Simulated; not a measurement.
# AgCl (001) on Rh(100): work function and capacitance, part 2 of 5

Wanted: Δφ, ε and EOT of AgCl (001) on Rh(100).

Plane-wave DFT, LDA, built-in PAW.

So far, work function, upper face (eV): step 2 (the bare metal) 5.47.

### Step 3. Film on the metal, relaxed, 10 atoms, units 1

System of this step: 1 unit of AgCl (001) on Rh(100). The cell holds 10 atoms: 8 Rh, 1 Ag and 1 Cl. Cell: a = 3.924 Å, b = 3.924 Å, c = 26.117 Å, α = 90.0°, β = 90.0°, γ = 90.0°. Regions: metal, 8 atoms (8 Rh); film, 2 atoms (1 Ag and 1 Cl). Vacuum lies along c.

The structure is relaxed first, because levels and dipoles at a surface follow the positions of the outer atoms.

input.yaml reads:

```yaml
crystal:
  lattice:
    - [3.92444264, 0.0, 0.0]
    - [0.0, 3.92444264, 0.0]
    - [0.0, 0.0, 26.1169396411]
  atoms:
    - { symbol: Rh, position: [0.0, 0.5, 0.3446039285] }
    - { symbol: Rh, position: [0.5, 0.0, 0.3446039285] }
    - { symbol: Rh, position: [0.0, 0.0, 0.4155022256] }
    - { symbol: Rh, position: [0.5, 0.5, 0.4155022256] }
    - { symbol: Rh, position: [0.0, 0.5, 0.4864005228] }
    - { symbol: Rh, position: [0.5, 0.0, 0.4864005228] }
    - { symbol: Rh, position: [0.0, 0.0, 0.5572988199] }
    - { symbol: Rh, position: [0.5, 0.5, 0.5572988199] }
    - { symbol: Ag, position: [0.5, 0.5, 0.6553960715] }
    - { symbol: Cl, position: [0.0, 0.0, 0.6553960715] }
kpoints:
  mp_grid: { grid: [10, 10, 1] }
hamiltonian:
  xc: lda
scf:
  occupations: { method: fermi_dirac, width: 0.1 }
  convergence: { dr2_threshold: 1.0e-09 }
efield:
  axis: 3
  dipole_correction: true
  ramp_position: 0.97
  ramp_width: 0.06
relax:
  f_tol: 0.01
  max_steps: 90
  constraints: [{ sites: [0, 1, 2, 3] }]
output:
  write_potential: true
  write_density: true
  volumetric_format: npy
```

Command:

```
> dft run input.yaml --threads 4 --pin off --max-ram 12288MiB --backend cpu --events-out ev --progress --plain --runs-dir out
```

Numbers of over 12 decimals in the logs are rounded to 6 here.

Output:

```text
[...]
Crystal: 10 atoms, lattice volume = 402.234 Å³
Basis set: ecut = 420 eV, 7927 PW (Γ)
Bands: 98, of which v1, the nominal top of the filled ones, is band 81 counted from 1 (80 counted from 0)
Symmetry: 8 space group operations
[...]
k-points: 21 of 100
[...]
SCF iter   1: F=—  HF=-58726.155745 eV  |F-HF|=—  |Δ(HF+E_count)|=         —  Δρ=1.25e-2  dr2=4.91e0  ethr=1.77e-3  p=0.110 e·Å  D=4.93e-2 V/Å  ΔV_dip=-1.29 eV  dr2_dipole=1.68e0  V_vac-E_F(+/−)=3.77/5.06 eV  ⟨swp⟩=7.9  Hψ=9284  notcnv=0  defer=28
[...]
SCF iter  12: F=-58726.018972 eV  HF=-58726.018972 eV  |F-HF|=1.47e-9  |Δ(HF+E_count)|=   7.76e-9  Δρ=2.88e-7  dr2=8.56e-10  ethr=1.00e-12  p=0.093 e·Å  D=4.20e-2 V/Å  ΔV_dip=-1.10 eV  dr2_dipole=1.61e-10  V_vac-E_F(+/−)=4.34/5.43 eV  ⟨swp⟩=8.1  Hψ=12141  notcnv=0
SCF 1 converged in 12 iterations: F = -58726.018972 eV  dr2 = 8.56e-10
[...]
relax step   1: F+E_penalty+E_count = -58726.01897196 eV  Δ(F+E_penalty+E_count) = +0.000e0 eV  max|allowed force component| = 1.957e0 eV/Å  Δτ_max = 0.0000 Å  (12 SCF iters, accepted)
[...]
iter 1 solved again at ethr=1.32e-3 eV; its pass at ethr=3.10e-3 eV (dr2=2.14e0 eV) is discarded
[...]
SCF iter  12: F=-58726.239933 eV  HF=-58726.239933 eV  |F-HF|=4.73e-10  |Δ(HF+E_count)|=   5.10e-9  Δρ=1.07e-7  dr2=1.24e-10  ethr=1.00e-12  p=0.086 e·Å  D=3.87e-2 V/Å  ΔV_dip=-1.01 eV  dr2_dipole=2.61e-11  V_vac-E_F(+/−)=4.43/5.44 eV  ⟨swp⟩=7.2  Hψ=11115  notcnv=0
SCF 2 converged in 12 iterations: F = -58726.239933 eV  dr2 = 1.24e-10
relax step   2: F+E_penalty+E_count = -58726.23993251 eV  Δ(F+E_penalty+E_count) = -2.210e-1 eV  max|allowed force component| = 3.443e-1 eV/Å  Δτ_max = 0.1946 Å  (12 SCF iters, accepted)
[...]
SCF iter   1: F=—  HF=-58726.321349 eV  |F-HF|=—  |Δ(HF+E_count)|=         —  Δρ=8.33e-3  dr2=9.27e-1  ethr=7.66e-4  p=0.086 e·Å  D=3.87e-2 V/Å  ΔV_dip=-1.01 eV  dr2_dipole=2.57e-1  V_vac-E_F(+/−)=4.42/5.44 eV  ⟨swp⟩=1.2  Hψ=7037  notcnv=0  defer=51
[...]
eigensolver tolerance schedule: the retry pair's looser diagonalisation over-reported the residual by 0.34 of it (diagonalisation noise at 0.12 of the residual, at the tolerance the schedule requests for it); recorded, not acted on — ethr = c·dr2/N_el stays at c = 1.0e-1
[...]
SCF iter   2: F=—  HF=-58726.293901 eV  |F-HF|=—  |Δ(HF+E_count)|=   2.74e-2  Δρ=3.08e-3  dr2=9.11e-2  ethr=5.73e-4  p=0.091 e·Å  D=4.09e-2 V/Å  ΔV_dip=-1.07 eV  dr2_dipole=1.75e-2  V_vac-E_F(+/−)=4.37/5.44 eV  ⟨swp⟩=2.0  Hψ=2702  notcnv=0  defer=51
[...]
SCF iter  12: F=-58726.282704 eV  HF=-58726.282704 eV  |F-HF|=4.37e-10  |Δ(HF+E_count)|=  8.51e-10  Δρ=9.55e-8  dr2=1.53e-10  ethr=1.00e-12  p=0.092 e·Å  D=4.14e-2 V/Å  ΔV_dip=-1.08 eV  dr2_dipole=3.55e-11  V_vac-E_F(+/−)=4.35/5.43 eV  ⟨swp⟩=7.0  Hψ=10736  notcnv=0
SCF 3 converged in 12 iterations: F = -58726.282704 eV  dr2 = 1.53e-10
relax step   3: F+E_penalty+E_count = -58726.28270446 eV  Δ(F+E_penalty+E_count) = -4.277e-2 eV  max|allowed force component| = 2.783e-1 eV/Å  Δτ_max = 0.1617 Å  (12 SCF iters, accepted)
[...]
relax step   4: F+E_penalty+E_count = -58726.28787386 eV  Δ(F+E_penalty+E_count) = -5.169e-3 eV  max|allowed force component| = 5.016e-2 eV/Å  Δτ_max = 0.0304 Å  (10 SCF iters, accepted)
SCF iter   1: F=—  HF=-58726.287468 eV  |F-HF|=—  |Δ(HF+E_count)|=         —  Δρ=2.77e-4  dr2=3.75e-4  ethr=2.14e-6  p=0.095 e·Å  D=4.28e-2 V/Å  ΔV_dip=-1.12 eV  dr2_dipole=7.21e-6  V_vac-E_F(+/−)=4.31/5.43 eV  ⟨swp⟩=2.0  Hψ=3557  notcnv=0  defer=54
[...]
SCF iter   8: F=-58726.288021 eV  HF=-58726.288021 eV  |F-HF|=1.67e-10  |Δ(HF+E_count)|=   2.11e-9  Δρ=1.74e-7  dr2=2.24e-10  ethr=1.00e-12  p=0.096 e·Å  D=4.32e-2 V/Å  ΔV_dip=-1.13 eV  dr2_dipole=1.94e-11  V_vac-E_F(+/−)=4.30/5.43 eV  ⟨swp⟩=8.0  Hψ=12022  notcnv=0
SCF 5 converged in 8 iterations: F = -58726.288021 eV  dr2 = 2.24e-10
relax step   5: F+E_penalty+E_count = -58726.28802101 eV  Δ(F+E_penalty+E_count) = -1.472e-4 eV  max|allowed force component| = 1.480e-3 eV/Å  Δτ_max = 0.0042 Å  (8 SCF iters, accepted)
NSCF: frozen V_eff on 21 k-points
[...]
SCF converged after 8 iterations
Free energy (F): -58726.288021 eV
[...]
Internal energy: -58725.776074 eV  (E = F + TS)
E sigma→0 (E₀):  -58726.032047 eV
Entropy (-TS):   -0.511947 eV (-51.195 meV/atom)
Fermi energy:    3.939730 eV
Dipole field:    D = 0.043161 V/Å  (p = 0.095941 e·Å, saw-weighted, corrected)
Work function:   Φ+ = 4.3033 eV   Φ− = 5.4305 eV
[...]
--- Forces (eV/Å), atoms counted from 1 ---
  atom   1  Rh     0.00000000     0.00000000     1.09047442
  atom   2  Rh     0.00000000    -0.00000000     1.09047442
  atom   3  Rh    -0.00000000    -0.00000000    -1.11612802
  atom   4  Rh    -0.00000000     0.00000000    -1.06391873
  atom   5  Rh    -0.00000000     0.00000000    -0.00055941
  atom   6  Rh     0.00000000     0.00000000    -0.00055941
  atom   7  Rh     0.00000000     0.00000000     0.00147974
  atom   8  Rh     0.00000000    -0.00000000     0.00045634
  atom   9  Ag    -0.00000000     0.00000000    -0.00088591
  atom  10  Cl    -0.00000000     0.00000000    -0.00099396
  max |Σ_I F_I| component: 1.60e-4 eV/Å
--- Band table (eV; the first three rows and the last of 21) ---
  k-point 0: bands = [... 77 lower, 4.1496, 4.1496, 4.1820, 4.2890, 4.4351, 4.5359, 4.5988, 4.6344, ... 13 higher]
  k-point 1: bands = [... 77 lower, 4.0231, 4.0434, 4.1612, 4.2348, 4.2500, 4.4435, 4.4525, 4.5372, ... 13 higher]
  k-point 2: bands = [... 77 lower, 3.6733, 3.7259, 3.8086, 4.0263, 4.1108, 4.1442, 4.2514, 4.4632, ... 13 higher]
  k-point 20: bands = [... 77 lower, 3.6677, 3.6677, 3.7956, 3.8575, 4.4843, 4.4979, 4.4979, 4.6551, ... 13 higher]
--- Relaxed structure (5 steps of the walk, 5 accepted, 0 SCFs on fresh bases) ---
  F+E_penalty+E_count = -58726.28802101 eV   max|allowed force component| = 1.480e-3 eV/Å
  atoms:
    - { symbol: Rh, position: [0.0, 0.500000, 0.344604] }
    - { symbol: Rh, position: [0.500000, 0.0, 0.344604] }
    - { symbol: Rh, position: [0.0, 0.0, 0.415502] }
    - { symbol: Rh, position: [0.500000, 0.500000, 0.415502] }
    - { symbol: Rh, position: [-2.3481461903544696e-18, 0.500000, 0.484584] }
    - { symbol: Rh, position: [0.500000, 0, 0.484584] }
    - { symbol: Rh, position: [-3.671489691694852e-18, 0, 0.554459] }
    - { symbol: Rh, position: [0.500000, 0.500000, 0.547365] }
    - { symbol: Ag, position: [0.500000, 0.500000, 0.646171] }
    - { symbol: Cl, position: [-9.900839604813904e-18, 0.0, 0.647739] }
```

Elapsed: 2.5 min, on 4 threads of Arm Neoverse V1, shared host; peak memory 1.4 GiB; 9.7 min of CPU time.

This run has no spin polarisation, although Rh can carry a moment.

Relaxation path:

| step | energy less that of the first step (eV) | largest force component (eV/Å) |
| --- | --- | --- |
| 1 | 0.0000 | 1.9571 |
| 2 | -0.2210 | 0.3443 |
| 3 | -0.2637 | 0.2783 |
| 4 | -0.2689 | 0.0502 |
| 5 | -0.2690 | 0.0015 |

Forces are held to the 8 operations that the run works with; a distortion that breaks them can't arise in this run.

The atoms that moved most (Å):

| atom | dx | dy | dz | length |
| --- | --- | --- | --- | --- |
| Rh8 | 0.000 | 0.000 | -0.259 | 0.259 |
| Ag9 | 0.000 | 0.000 | -0.241 | 0.241 |
| Cl10 | 0.000 | 0.000 | -0.200 | 0.200 |
| Rh7 | 0.000 | 0.000 | -0.074 | 0.074 |
| Rh5 | 0.000 | 0.000 | -0.047 | 0.047 |
| Rh6 | 0.000 | 0.000 | -0.047 | 0.047 |

Numbers from this step:

* energy at zero smearing: -58726.0320 eV
* work function, upper face: 4.303 eV
* work function, lower face: 5.430 eV
* dipole along the normal: 0.09594 e·Å
* step between the vacuum levels: -1.127 eV

Running mean over 1.852 and then 2.775 Å of the planar mean; the ramp of the sawtooth is left out. Table of electron's electrostatic potential energy less the Fermi level by z:

z (Å), electron's electrostatic potential energy less the Fermi level (eV) and a bar from the least value:
```
        4        5.4 ##############################
        5        5.4 ##############################
        6        5.2 ##############################
        7        2.7 ##########################
        8       -3.1 ################
        9       -8.9 #######
       10      -11.9 ##
       11      -12.5 #
       12      -12.9 
       13      -13.1 
       14      -11.6 ##
       15       -7.9 ########
       16       -5.3 #############
       17       -3.1 ################
       18       -0.5 ####################
       19        2.9 ##########################
       20        4.2 ############################
       21        4.3 ############################
       22        4.3 ############################
       23        4.3 ############################
```

The relaxation took 5 steps and lowered the energy by 0.27 eV; the largest force on the free atoms ends at 0.0015 eV/Å.

The work function is now 4.30 eV, -1.17 eV from the bare metal.

### Step 4. Single point, 10 atoms, units 1, field 0.1 V/Å

A sawtooth potential applies the field, turning back in the middle of the vacuum. With the dipole correction the typed value is the field outside the slab. The induced dipole is small, so the SCF threshold is tight.

input.yaml reads:

```yaml
crystal:
  lattice:
    - [3.92444264, 0.0, 0.0]
    - [0.0, 3.92444264, 0.0]
    - [0.0, 0.0, 26.1169396411]
  atoms:
    - { symbol: Rh, position: [0.0, 0.5, 0.3446039285] }
    - { symbol: Rh, position: [0.5, 0.0, 0.3446039285] }
    - { symbol: Rh, position: [0.0, 0.0, 0.4155022256] }
    - { symbol: Rh, position: [0.5, 0.5, 0.4155022256] }
    - { symbol: Rh, position: [0.0, 0.5, 0.4845844529] }
    - { symbol: Rh, position: [0.5, 0.0, 0.4845844529] }
    - { symbol: Rh, position: [0.0, 0.0, 0.5544592685] }
    - { symbol: Rh, position: [0.5, 0.5, 0.5473650056] }
    - { symbol: Ag, position: [0.5, 0.5, 0.6461711001] }
    - { symbol: Cl, position: [0.0, 0.0, 0.6477387048] }
kpoints:
  mp_grid: { grid: [10, 10, 1] }
hamiltonian:
  xc: lda
scf:
  occupations: { method: fermi_dirac, width: 0.1 }
  convergence: { dr2_threshold: 1.0e-10 }
efield:
  axis: 3
  dipole_correction: true
  ramp_position: 0.9582
  ramp_width: 0.0755
  amplitude: 0.1
output:
  write_potential: true
  write_density: true
  volumetric_format: npy
```

Output:

```text
[...]
Crystal: 10 atoms, lattice volume = 402.234 Å³
Basis set: ecut = 420 eV, 7927 PW (Γ)
Bands: 98, of which v1, the nominal top of the filled ones, is band 81 counted from 1 (80 counted from 0)
Symmetry: 8 space group operations
[...]
k-points: 21 of 100
[...]
SCF iter   1: F=—  HF=-58731.466566 eV  |F-HF|=—  |Δ(HF+E_count)|=         —  Δρ=6.06e-2  dr2=2.12e1  ethr=3.10e-3  p=0.090 e·Å  D=4.05e-2 V/Å  ΔV_dip=-1.06 eV  dr2_dipole=1.83e0  V_vac-E_F(+/−)=6.61/5.32 eV  ⟨swp⟩=8.5  Hψ=9310  notcnv=0  defer=28
[...]
SCF iter  15: F=-58726.302139 eV  HF=-58726.302139 eV  |F-HF|=1.46e-10  |Δ(HF+E_count)|=  1.46e-10  Δρ=3.56e-8  dr2=1.18e-11  ethr=1.00e-12  p=0.186 e·Å  D=8.39e-2 V/Å  ΔV_dip=-2.19 eV  dr2_dipole=8.21e-13  V_vac-E_F(+/−)=4.94/4.78 eV  ⟨swp⟩=2.0  Hψ=3841  notcnv=0
SCF 1 converged in 15 iterations: F = -58726.302139 eV  dr2 = 1.18e-11
[...]
SCF converged after 15 iterations
Free energy (F): -58726.302139 eV
[...]
Internal energy: -58725.790178 eV  (E = F + TS)
E sigma→0 (E₀):  -58726.046159 eV
Entropy (-TS):   -0.511961 eV (-51.196 meV/atom)
Fermi energy:    3.917853 eV
Dipole field:    D = 0.083862 V/Å  (p = 0.186415 e·Å, saw-weighted, corrected)
Work function:   not extracted (applied field tilts the vacuum); planar V_es + V_field profile in the machine report
[...]
--- Band table (eV; the first three rows and the last of 21) ---
  k-point 0: bands = [... 77 lower, 4.1278, 4.1278, 4.1598, 4.2668, 4.4130, 4.5140, 4.5774, 4.6125, ... 13 higher]
  k-point 1: bands = [... 77 lower, 4.0014, 4.0215, 4.1397, 4.2136, 4.2280, 4.4219, 4.4299, 4.5193, ... 13 higher]
  k-point 2: bands = [... 77 lower, 3.6511, 3.7037, 3.7864, 4.0047, 4.0895, 4.1224, 4.2284, 4.4413, ... 13 higher]
  k-point 20: bands = [... 77 lower, 3.6455, 3.6455, 3.7736, 3.8355, 4.4624, 4.4761, 4.4761, 4.6332, ... 13 higher]
```

Run time: 51 s. Hardware: 4 threads; peak memory 1.6 GiB; 3.3 min of CPU time.

The column dr2 measures how far the density is from self-consistency, as an energy; F and HF (Harris–Foulkes) agree once it is small.

Numbers from this step:

- energy at zero smearing: -58726.0462 eV
- dipole along the normal: 0.1864 e·Å

The dipole is 0.186 e·Å.

### Step 5. Single point, 10 atoms, units 1, field -0.1 V/Å

Edit input.yaml of step 4 so:

```diff
@@ -28,3 +28,3 @@
   ramp_width: 0.0755
-  amplitude: 0.1
+  amplitude: -0.1
 output:
```

Output:

```text
[...]
Crystal: 10 atoms, lattice volume = 402.234 Å³
Basis set: ecut = 420 eV, 7927 PW (Γ)
Bands: 98, of which v1, the nominal top of the filled ones, is band 81 counted from 1 (80 counted from 0)
Symmetry: 8 space group operations
[...]
k-points: 21 of 100
[...]
SCF iter   1: F=—  HF=-58731.451646 eV  |F-HF|=—  |Δ(HF+E_count)|=         —  Δρ=6.04e-2  dr2=2.09e1  ethr=3.10e-3  p=-0.090 e·Å  D=-4.06e-2 V/Å  ΔV_dip=1.06 eV  dr2_dipole=1.61e0  V_vac-E_F(+/−)=5.29/6.59 eV  ⟨swp⟩=8.4  Hψ=9240  notcnv=0  defer=27
[...]
SCF iter  14: F=-58726.282950 eV  HF=-58726.282950 eV  |F-HF|=1.02e-10  |Δ(HF+E_count)|=  4.07e-10  Δρ=8.83e-8  dr2=8.92e-11  ethr=1.00e-12  p=0.005 e·Å  D=2.45e-3 V/Å  ΔV_dip=-0.06 eV  dr2_dipole=8.73e-12  V_vac-E_F(+/−)=3.60/6.02 eV  ⟨swp⟩=13.3  Hψ=6753  notcnv=0
SCF 1 converged in 14 iterations: F = -58726.282950 eV  dr2 = 8.92e-11
[...]
SCF converged after 14 iterations
Free energy (F): -58726.282950 eV
[...]
Internal energy: -58725.770999 eV  (E = F + TS)
E sigma→0 (E₀):  -58726.026975 eV
Entropy (-TS):   -0.511951 eV (-51.195 meV/atom)
Fermi energy:    3.951210 eV
Dipole field:    D = 0.002450 V/Å  (p = 0.005447 e·Å, saw-weighted, corrected)
Work function:   not extracted (applied field tilts the vacuum); planar V_es + V_field profile in the machine report
[...]
--- Band table (eV; the first three rows and the last of 21) ---
  k-point 0: bands = [... 77 lower, 4.1610, 4.1610, 4.1939, 4.3007, 4.4468, 4.5474, 4.6098, 4.6458, ... 13 higher]
  k-point 1: bands = [... 77 lower, 4.0345, 4.0550, 4.1721, 4.2455, 4.2617, 4.4546, 4.4646, 4.5439, ... 13 higher]
  k-point 2: bands = [... 77 lower, 3.6852, 3.7378, 3.8204, 4.0376, 4.1218, 4.1556, 4.2640, 4.4747, ... 13 higher]
  k-point 20: bands = [... 77 lower, 3.6794, 3.6794, 3.8072, 3.8691, 4.4957, 4.5094, 4.5094, 4.6666, ... 13 higher]
```

Elapsed: 48 s, on 4 threads; peak memory 1.6 GiB.

Numbers from this step:

| Item | Value |
| --- | --- |
| energy at zero smearing | -58726.0270 eV |
| dipole along the normal | 0.005447 e·Å |

The dipole is 0.00545 e·Å.

### Step 6. Response with the atoms held, 10 atoms, units 1

This step: plane-wave DFT, LDA, built-in PAW; a film on a metal in a field, atoms held.

The two fields give this film's response with the atoms held: the electronic part.

This step gave:

* equivalent conductor thickness p/(ε₀AE): 10.63 Å
* distance between the outer atoms: 7.917 Å
* vacuum-equivalent thickness: -1.087 Å
* film thickness: 2.436 Å

Local field over the applied field, running mean. From the potentials at -0.1 and 0.1 V/Å; running mean over 1.852 and then 2.775 Å. Local field over applied field against z:

| z (Å) | local field over applied field |
| --- | --- |
| 4.5 | 0.992 |
| 5.0 | 0.978 |
| 5.5 | 0.947 |
| 6.0 | 0.884 |
| 6.5 | 0.779 |
| 7.0 | 0.636 |
| 7.5 | 0.472 |
| 8.0 | 0.309 |
| 8.5 | 0.171 |
| 9.0 | 0.0731 |
| 9.5 | 0.0192 |
| 10.0 | -0.00116 |
| 10.5 | -0.00224 |
| 11.0 | -1.3e-4 |
| 11.5 | -8.1e-5 |
| 12.0 | -7.9e-4 |
| 12.5 | -0.00139 |
| 13.0 | -9.7e-4 |
| 13.5 | 0.00322 |
| 14.0 | 0.0116 |
| 14.5 | 0.0227 |
| 15.0 | 0.0346 |
| 15.5 | 0.0476 |
| 16.0 | 0.0720 |
| 16.5 | 0.121 |
| 17.0 | 0.206 |
| 17.5 | 0.326 |
| 18.0 | 0.473 |
| 18.5 | 0.627 |
| 19.0 | 0.767 |
| 19.5 | 0.874 |
| 20.0 | 0.942 |
| 20.5 | 0.976 |
| 21.0 | 0.991 |
| 21.5 | 0.997 |

Electrons, planar mean, per unit field. The induced electron density by z:

z (Å), induced electron density (e/Å³ per V/Å) and a bar from the least value:
```
      4.5    0.00002 ###############
      5.0    0.00005 ###############
      5.5    0.00015 ###############
      6.0    0.00040 ################
      6.5    0.00095 ##################
      7.0    0.00202 ######################
      7.5    0.00349 ############################
      8.0    0.00400 ##############################
      8.5    0.00028 ################
      9.0    0.00046 ################
      9.5   -0.00015 ##############
     10.0   -0.00021 ##############
     10.5    0.00007 ###############
     11.0    0.00017 ###############
     11.5   -0.00003 ###############
     12.0   -0.00002 ###############
     12.5   -0.00005 ###############
     13.0    0.00008 ###############
     13.5   -0.00007 ##############
     14.0   -0.00003 ###############
     14.5   -0.00006 ##############
     15.0   -0.00086 ###########
     15.5   -0.00043 #############
     16.0    0.00059 #################
     16.5    0.00009 ###############
     17.0   -0.00022 ##############
     17.5   -0.00257 #####
     18.0   -0.00384 
     18.5   -0.00232 ######
     19.0   -0.00105 ###########
     19.5   -0.00042 #############
     20.0   -0.00015 ##############
     20.5   -0.00006 ##############
     21.0   -0.00002 ###############
     21.5   -0.00001 ###############
```

By hand: between -0.1 and 0.1 V/Å the dipole changes by 0.1810 e·Å, a slope of 0.9048 e·Å²/V. A perfect conductor of thickness t has p = ε₀AEt, so t = 180.95 × 0.9048 / 15.401 = 10.63 Å (e/ε₀ = 180.95 V·Å, A in Å²).

From the metal's top layer to the film's top atom it is 2.4 Å, gap included. Seen from far outside, the potential is that of a bare conductor whose surface lies 1.09 Å over the top atom: the vacuum-equivalent thickness, -1.09 Å.

[end of part 2 of 5]

[Logs are printed without paths, hosts, clocks, repeated set-up lines and the standing remarks that a program may print on its own settings, such as how far it seeks lower states.]

[Hosts, paths, dates, database ids (printed as entryN), source tags and the programs' standing remarks are cut or masked in the printed files.]

[Maps of the electrostatic potential energy from the program leave out the sawtooth potential of an applied field or a dipole correction, so their vacuum need not be flat; planar profiles and work functions include it.]
